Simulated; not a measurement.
# Si7Ge (Si on 88 % of the Ge sites, one arrangement): unfolded bands, part 3 of 3

How much of the parent's band structure survives the second element in Si7Ge (Si on 88 % of the Ge sites, one arrangement)?

DFT, r2SCAN, plane-wave PAW, default files, scalar-relativistic.

So far: Set-up; Relaxing the atoms; Effective bands.

The structure was built from a prototype and need not be the compound's stable phase.

### 3. Effective bands (continued)

Shapes are the site's partial DOS without matrix elements, which overweights lines from ligand s bands. Emission peaks, by row:

| line | energy (eV) | height (%) |
| --- | --- | --- |
| Si K-beta | -7.248 | 27.34 |
| Si K-beta | -2.548 | 100 |
| Si K-beta, E along x | -2.748 | 97.46 |
| Si K-beta, E along y | -2.748 | 97.29 |
| Si K-beta, E along z | -10.1 | 17.21 |
| Si K-beta, E along z | -7.198 | 30.3 |
| Si K-beta, E along z | -2.398 | 108.7 |
| Si L2,3 | -10.35 | 100 |
| Si L2,3 | -7.648 | 65.42 |
| Ge K-beta valence | -2.548 | 100 |
| Ge K-beta valence, E along x | -2.548 | 98.48 |
| Ge K-beta valence, E along y | -2.648 | 99 |
| Ge K-beta valence, E along z | -2.448 | 102.8 |
| Ge L3-N1 | -10.75 | 100 |
| Ge L3-N1 | -7.848 | 60.91 |

Recipe: projected DOS times atomic cross section and asymmetry factor (unpolarised light, 90° from the beam), occupied states only, Fermi edge at 77 K, a Lorentzian width of 0.05 eV growing by 0 eV per eV of binding energy, and a resolution of 0.2 eV. Curves are cut 10 eV under the photon energy, above any shell that the free atom's threshold puts out of reach, or at the lower edge of the window: 11.2 eV at 21.2 eV, 26.9 eV at 40.8 eV, 26.9 eV at 150 eV, 26.9 eV at 1486.7 eV and 26.9 eV at 5950 eV. Matrix elements of the solid and inelastic losses aren't modelled, nor non-dipole terms, which matter above 3 keV.

Share of each shell in the spectrum's area (%), by photon energy:

| shell | 21.2 eV | 40.8 eV | 150 eV | 1486.7 eV | 5950 eV |
| --- | --- | --- | --- | --- | --- |
| Si 3s | 17.8 | 29.5 | 5.7 | 18.3 | 44.7 |
| Si 3p | 43.8 | 40.5 | 10.5 | 6.0 | 3.6 |
| Ge 4s | 0.0 | 1.8 | 0.6 | 3.9 | 18.3 |
| Ge 4p | 38.4 | 2.8 | 0.5 | 3.9 | 7.0 |
| Ge 3d | 0.0 | 25.4 | 82.7 | 67.9 | 26.4 |

States with weight above 0.08 nearest the zero at Γ of the zone, within the window kept, -8.7 to 3.4 eV (levels that the program groups as degenerate share a row):

| E (eV) | weight, total |
| --- | --- |
| -1.63 | 0.99 |
| -1.62 | 0.97 |
| -0.36 | 0.99 |
| 0.00 | 0.99 |
| 0.00 | 0.98 |
| 0.82 | 0.14 |
| 1.21 | 0.84 |
| 1.97 | 0.12 |
| 2.00 | 0.16 |
| 2.17 | 0.95 |

States with weight above 0.08 nearest the zero at M of the zone, within the window kept, -8.7 to 3.4 eV (levels that the program groups as degenerate share a row):

| E (eV) | weight, total |
| --- | --- |
| -8.21 | 0.74 |
| -7.83 | 0.26 |
| -6.33 | 0.99 |
| -4.89 | 0.99 |
| -3.26 | 0.99 |
| -3.12 | 0.97 |
| -1.55 | 0.99 |
| 0.60 | 0.96 |
| 2.58 | 0.98 |
| 3.30 | 0.95 |

States with weight above 0.08 nearest the zero at K of the zone, within the window kept, -8.7 to 3.4 eV (levels that the program groups as degenerate share a row):

| E (eV) | weight, total |
| --- | --- |
| -7.00 | 0.99 |
| -6.99 | 0.93 |
| -5.52 | 0.15 |
| -5.47 | 0.12 |
| -5.38 | 0.74 |
| -3.79 | 0.27 |
| -3.76 | 0.98 |
| -3.74 | 0.73 |
| -3.50 | 0.99 |
| 1.03 | 0.99 |

States with weight above 0.08 nearest the zero at A of the zone, within the window kept, -8.7 to 3.4 eV (levels that the program groups as degenerate share a row):

| E (eV) | weight, total |
| --- | --- |
| -1.09 | 1.00 |
| -1.08 | 1.00 |
| -0.90 | 0.97 |
| -0.87 | 0.93 |
| 1.77 | 0.24 |
| 1.96 | 0.87 |
| 2.03 | 0.13 |
| 2.07 | 0.71 |
| 2.65 | 0.10 |
| 3.06 | 0.80 |

The largest force component on a free atom is 0.006 eV/Å, so the atoms are at rest for these settings too.

### 4. Other settings: scf.initial_density.chi_scale = 0.3

This step: DFT, r2SCAN, plane-wave PAW, default files, scalar-relativistic; changed: scf.initial_density.chi_scale = 0.3.

Some settings are changed to see whether the read-outs move.

File input.yaml:

```yaml
crystal:
  lattice:
    - [-1.9260505042, 3.3360173312, -6.3659664939]
    - [-1.9260505042, 3.3360173312, 6.3659664939]
    - [7.7042020167, 0.0, 0.0]
  atoms:
    - { symbol: Si, position: [0.8666358295, 0.802737989, 0.1647468441] }
    - { symbol: Si, position: [0.3620088551, 0.2981110146, 0.1647468441] }
    - { symbol: Ge, position: [0.8682446483, 0.8021113429, 0.6703559912] }
    - { symbol: Si, position: [0.3647833568, 0.3022802477, 0.6670636045] }
    - { symbol: Si, position: [0.9481322839, 0.384457966, 0.3325902499] }
    - { symbol: Si, position: [0.4448273685, 0.8882364367, 0.3330638052] }
    - { symbol: Si, position: [0.9484994547, 0.384761046, 0.8338448922] }
    - { symbol: Si, position: [0.4490838463, 0.8853454375, 0.8338448922] }
    - { symbol: Si, position: [0.0509161537, 0.6146545625, 0.1661551078] }
    - { symbol: Si, position: [0.5515005453, 0.115238954, 0.1661551078] }
    - { symbol: Si, position: [0.0551726315, 0.6117635633, 0.6669361948] }
    - { symbol: Si, position: [0.5518677161, 0.115542034, 0.6674097501] }
    - { symbol: Si, position: [0.1352166432, 0.1977197523, 0.3329363955] }
    - { symbol: Ge, position: [0.6317553517, 0.6978886571, 0.3296440088] }
    - { symbol: Si, position: [0.1379911449, 0.2018889854, 0.8352531559] }
    - { symbol: Si, position: [0.6333641705, 0.697262011, 0.8352531559] }
kpoints:
  mp_grid: { grid: [6, 6, 6] }
scf:
  occupations: { method: fermi_dirac, width: 0.05 }
  n_extra_bands: 18
  initial_density: { chi_scale: 0.3 }
hamiltonian:
  xc: r2scan
  pseudopotentials: { kind: paw }
output:
  forces: true
  stress: true
  eigenstates:
    kpoints:
      - [0.0, 0.0, 0.0]
      - [0.0, 0.0, 0.25]
      - [0.0, 0.0, 0.5]
      - [0.0, 0.0, -0.25]
      - [0.1666665, 0.1666665, -0.166667]
      - [0.333333, 0.333333, -0.333334]
      # [... 8 more points ...]
      - [-0.3333335, -0.3333335, -0.166667]
      - [-0.166667, -0.166667, -0.333334]
    e_range: [-9.0, 4.0]
    unfold: { supercell_matrix: [[0, 1, -1], [0, 1, 1], [2, 0, 0]] }
```

On the command line:

```sh
> dft run input.yaml --threads 8 --pin off --max-ram 12288MiB --backend cpu --events-out ev --progress --plain --runs-dir out
```

Numbers of over 12 decimals in the logs are rounded to 6 here.

The log of the run:

```text
[...]
Crystal: 16 atoms, lattice volume = 327.228 Å³
Basis set: ecut = 500 eV, 8257 PW (Γ), exchange–correlation on 240×240×240 points (64 copies of the dense FFT grid, shifted against one another)
Bands: 60, of which v1, the nominal top of the filled ones, is band 42 counted from 1 (41 counted from 0)
Symmetry: 4 space group operations
[...]
k-points: 68 of 216
[...]
SCF iter   1: F=—  HF=-17552.680625 eV  |F-HF|=—  |Δ(HF+E_count)|=         —  Δρ=4.55e-2  dr2=7.18e0  dr2_τ=1.09e-1  ethr=3.10e-3  ⟨swp⟩=7.1  Hψ=19420  notcnv=0  defer=64
[...]
SCF iter   8: F=-17552.469360 eV  HF=-17552.469360 eV  |F-HF|=1.49e-8  |Δ(HF+E_count)|=   7.02e-7  Δρ=4.18e-6  dr2=8.38e-8  dr2_τ=1.19e-9  ethr=1.19e-10  ⟨swp⟩=13.1  Hψ=25055  notcnv=0
SCF 1 converged in 8 iterations: F = -17552.469360 eV  dr2 = 8.38e-8
[...]
SCF converged after 8 iterations
Free energy (F): -17552.469360 eV
[...]
Internal energy: -17552.469265 eV  (E = F + TS)
E sigma→0 (E₀):  -17552.469313 eV
Entropy (-TS):   -0.000095 eV (-0.006 meV/atom)
Fermi energy:    6.922264 eV
[...]
--- Forces (eV/Å), atoms counted from 1 ---
  atom   1  Si     0.00258391    -0.00485593     0.00198870
  atom   2  Si    -0.00291340     0.00466569     0.00198870
  atom   3  Ge     0.00413313     0.00238627     0.00070975
  atom   4  Si     0.00518386     0.00299290    -0.00317530
  atom   5  Si     0.00323281     0.00186646     0.00032146
  atom   6  Si     0.00564409     0.00325862     0.00383909
  atom   7  Si    -0.00351795    -0.00282974    -0.00246161
  atom   8  Si    -0.00420960    -0.00163177    -0.00246161
  atom   9  Si     0.00420960     0.00163177     0.00246161
  atom  10  Si     0.00351795     0.00282974     0.00246161
  atom  11  Si    -0.00564409    -0.00325862    -0.00383909
  atom  12  Si    -0.00323281    -0.00186646    -0.00032146
  atom  13  Si    -0.00518386    -0.00299290     0.00317530
  atom  14  Ge    -0.00413313    -0.00238627    -0.00070975
  atom  15  Si     0.00291340    -0.00466569    -0.00198870
  atom  16  Si    -0.00258391     0.00485593    -0.00198870
  max |Σ_I F_I| component: 8.67e-19 eV/Å
--- Stress (GPa, compression-positive) ---
       -0.143001      -0.011045       0.000727
       -0.011045      -0.130248       0.000420
        0.000727       0.000420       0.104095
  P = ⅓ Tr σ = -0.0564 GPa (-0.564 kbar)
--- Band table (eV; the first three rows and the last of 68) ---
  k-point 0: bands = [... 38 lower, 5.1195, 6.3067, 6.6686, 6.6701, 7.2669, 7.4898, 7.7105, 7.7968, ... 14 higher]
  k-point 1: bands = [... 38 lower, 5.1913, 5.9999, 6.1767, 6.5054, 7.3445, 7.8701, 8.0644, 8.1457, ... 14 higher]
  k-point 2: bands = [... 38 lower, 4.7097, 5.4016, 5.7948, 6.1334, 7.5667, 8.1151, 8.4710, 8.4769, ... 14 higher]
  k-point 67: bands = [... 38 lower, 4.6391, 4.6513, 4.7613, 4.7938, 8.2375, 8.2411, 8.3105, 8.3393, ... 14 higher]
```

Run time: 39 s. Hardware: 8 threads of AMD EPYC 7B13 (Zen 3), shared host; peak memory 3.2 GiB; 4.8 min of CPU time.

Numbers from this step:

* pressure: -0.05638 GPa

A(k,E), total over k along the path and E. Zero: valence-band maximum.

Values in eV⁻¹, 12 rows by 16 columns, each cell a mean:
```
1.46 2.22 1.50 1.50 0.96 0.08 0.52 1.71 1.44 2.03 2.39 1.23 0.68 0.82 0.82 0.40
1.75 0.84 0.29 0.26 0.85 0.23 0.69 0.92 1.73 1.29 1.61 1.00 1.35 1.37 1.66 1.60
0.93 0.45 0.80 0.83 0.28 0.70 0.15 0.12 0.68 0.69 0.25 0.14 0.67 1.56 0.74 0.20
2.28 0.93 0.18 0.19 0.08 0.06 0.05 0.46 1.85 1.87 0.54 0.12 0.09 0.13 0.09 0.07
1.15 1.54 1.19 0.69 0.17 0.04 0.25 1.08 1.25 1.54 2.96 1.36 0.20 0.14 0.13 0.14
1.07 0.97 0.78 0.63 0.38 0.13 0.55 1.21 1.17 1.27 0.46 1.90 1.75 1.75 1.67 1.65
0.22 1.03 1.26 1.49 1.56 1.09 1.36 0.85 0.46 0.12 0.13 0.57 1.83 1.93 0.92 0.25
0.04 0.24 0.39 0.27 0.89 1.63 0.81 0.85 0.08 0.05 1.11 0.99 0.20 0.13 1.15 0.73
0.03 0.22 1.10 1.15 0.93 0.89 1.41 0.47 0.04 0.04 0.56 0.88 1.03 0.07 0.10 1.15
0.04 0.05 0.14 0.59 0.79 0.46 0.56 0.07 0.04 0.35 0.10 0.11 0.30 0.20 0.07 0.10
0.41 0.53 0.35 0.20 0.36 1.41 0.23 0.53 0.46 0.45 0.07 0.03 0.58 0.98 0.49 0.30
0.52 0.41 0.59 0.83 0.80 0.31 1.09 0.41 0.47 0.17 0.02 0.02 0.05 0.74 1.35 1.54
```
Columns: k along the path (Å⁻¹) from 0 to 4.55 (not evenly spaced); rows upwards: E (eV) from -8.45 to 3.27.

Peaks of A(k,E) at the labelled points: for each region the eleven nearest the zero at most, each over 6 % of that point's highest, and the highest may be left out; weight and spread sum the levels within three half widths or 0.3 eV, so near peaks share levels. Peaks of the spectral function:

| point | weight on | E (eV) | A (1/eV) | weight near the peak | rms spread of levels (eV) |
| --- | --- | --- | --- | --- | --- |
| Γ | total | -7.53 | 1.862 | 0.942 | 0.089 |
| Γ | total | -1.63 | 4.237 | 1.964 | 0.008 |
| Γ | total | -0.35 | 2.831 | 2.949 | 0.171 |
| Γ | total | -0.01 | 4.578 | 2.949 | 0.171 |
| Γ | total | 1.21 | 2.129 | 1.016 | 0.135 |
| Γ | total | 2.19 | 4.252 | 2.988 | 0.189 |
| Γ | total | 2.53 | 2.717 | 2.708 | 0.171 |
| M | total | -8.21 | 1.667 | 0.994 | 0.163 |
| M | total | -7.87 | 0.81 | 1.003 | 0.171 |
| M | total | -6.33 | 2.165 | 0.995 | 0 |
| M | total | -4.89 | 2.18 | 0.995 | 0 |
| M | total | -3.19 | 3.459 | 1.97 | 0.071 |
| M | total | -1.55 | 2.176 | 0.998 | 0.005 |
| M | total | 0.59 | 2.087 | 0.978 | 0.058 |
| M | total | 2.59 | 2.274 | 1 | 0.039 |
| M | total | 3.35 | 3.766 | 1.95 | 0.062 |
| K | total | -6.99 | 4.122 | 1.926 | 0.002 |
| K | total | -5.39 | 2.014 | 1.017 | 0.064 |
| K | total | -3.75 | 4.743 | 2.977 | 0.122 |
| K | total | 1.03 | 2.107 | 0.988 | 0 |
| A | total | -4.47 | 3.83 | 1.983 | 0.053 |
| A | total | -1.05 | 5.923 | 3.899 | 0.099 |
| A | total | -0.95 | 5.805 | 3.899 | 0.099 |
| A | total | 1.99 | 3.518 | 1.993 | 0.116 |
| A | total | 3.11 | 4.753 | 3.858 | 0.146 |
| A | total | 3.35 | 5.167 | 3.858 | 0.146 |
| L | total | -7.65 | 4.066 | 1.945 | 0.021 |
| L | total | -2.61 | 7.924 | 3.952 | 0.038 |
| L | total | 1.07 | 4.303 | 1.96 | 0.014 |
| L | total | 2.01 | 3.05 | 1.975 | 0.132 |
| H | total | -7.87 | 3.896 | 1.992 | 0.093 |
| H | total | -4.69 | 3.995 | 1.99 | 0.038 |
| H | total | -2.15 | 4.179 | 1.958 | 0.021 |
| H | total | 1.75 | 4.038 | 1.897 | 0.011 |

Edge weights, by row:

| state (among the solved points) | E (eV) | k1 | k2 | k3 | weight |
| --- | --- | --- | --- | --- | --- |
| valence top | 0 | 0 | 0 | 0 | 0.976 |
| valence top | 0 | 0.5 | 0 | 0 | 0.013 |
| conduction bottom | 0.497 | 0 | 0.5 | 0 | 0.489 |
| conduction bottom | 0.497 | 0.5 | 0.5 | 0 | 0.489 |
| conduction bottom | 0.497 | 0.5 | 0 | 0.5 | 0.017 |

Levels are drawn here with a half width of 0.15 eV, so heights of A(k,E) don't compare between steps with other widths.

The two runs compared:

| quantity | this run | base run | difference |
| --- | --- | --- | --- |
| gap on the k-mesh (eV) | 0.49703 | 0.49704 | -1.6e-5 |

The gap on the k-mesh moves by 0.00 eV at most against the base run, and the converged energy is the same to the last digits.

### 5. What came out

```json
{
 "least gap of the main run, on its meshes and path": "0.50 eV",
 "valence top among the solved points": "0.00 eV, weight 0.98 at (0.00, 0.00, 0.00) of the small cell's zone",
 "conduction bottom among the solved points": "0.50 eV, weight 0.49 at (0.00, 0.50, 0.00) of the small cell's zone",
 "weight of the stored levels near the edges (6 eV each way at most) held by levels of under half a state": "14 %, in 6.8 levels a point",
 "strongest listed peak within 13 eV of the zero, at 1486.7 eV": "10.6 eV binding, mostly Si 3s",
 "strongest listed peak within 13 eV of the zero, at 21.2 eV": "2.1 eV binding, mostly Si 3p"
}
```

In Si7Ge (Si on 88 % of the Ge sites, one arrangement), 76 % of the unfolded weight of the stored levels near the edges (6 eV each way at most) lies in levels of weight 0.8 or more, which follow one band of the small cell, and 14 % in levels under 0.5; close or degenerate levels can share a band's weight without a visible splitting, and the cell has a gap of 0.50 eV. At 21.2 eV the valence spectrum has its highest listed peaks within 10.8 eV at 2.1 eV (Si 3p), 2.5 eV (Si 3p), 3.3 eV (Si 3p), 4.1 eV (Si 3p) and 4.8 eV (Si 3p). At 1486.7 eV the valence spectrum has its highest listed peaks within 13 eV at 7.8 eV (Si 3s), 9.5 eV (Si 3s), 10.2 eV (Si 3s), 10.6 eV (Si 3s) and 11.1 eV (Si 3s), and the deeper Ge 3d line at 25.0 eV is higher still (without the spin–orbit splitting that a measurement shows). The shell named is the one with most of the intensity, cross sections included, not always the one with most states there. In the main run, from 1486.7 eV towards hard X-rays the Si 3s share grows by 26 points, as its cross section falls more slowly with photon energy than those of the shells it gains on. Semilocal functionals put filled localised shells such as Ge 3d too near the top of the filled states. Semilocal Kohn–Sham gaps are too small. Point labels of the unfolded spectra are those of the small cell's ideal zone; band tables of other cells use their own zones, and a strained cell shifts the points a little. One cell of 16 atoms and one direction of each star were sampled; over many such cells the split levels would merge into broadened bands.

[Logs are printed without paths, hosts, clocks, repeated set-up lines and the standing remarks that a program may print on its own settings, such as how far it seeks lower states.]

[Hosts, paths, dates, database ids (printed as entryN), source tags and the programs' standing remarks are cut or masked in the printed files.]

[Maps of the electrostatic potential energy from the program leave out the sawtooth potential of an applied field or a dipole correction, so their vacuum need not be flat; work functions include it.]
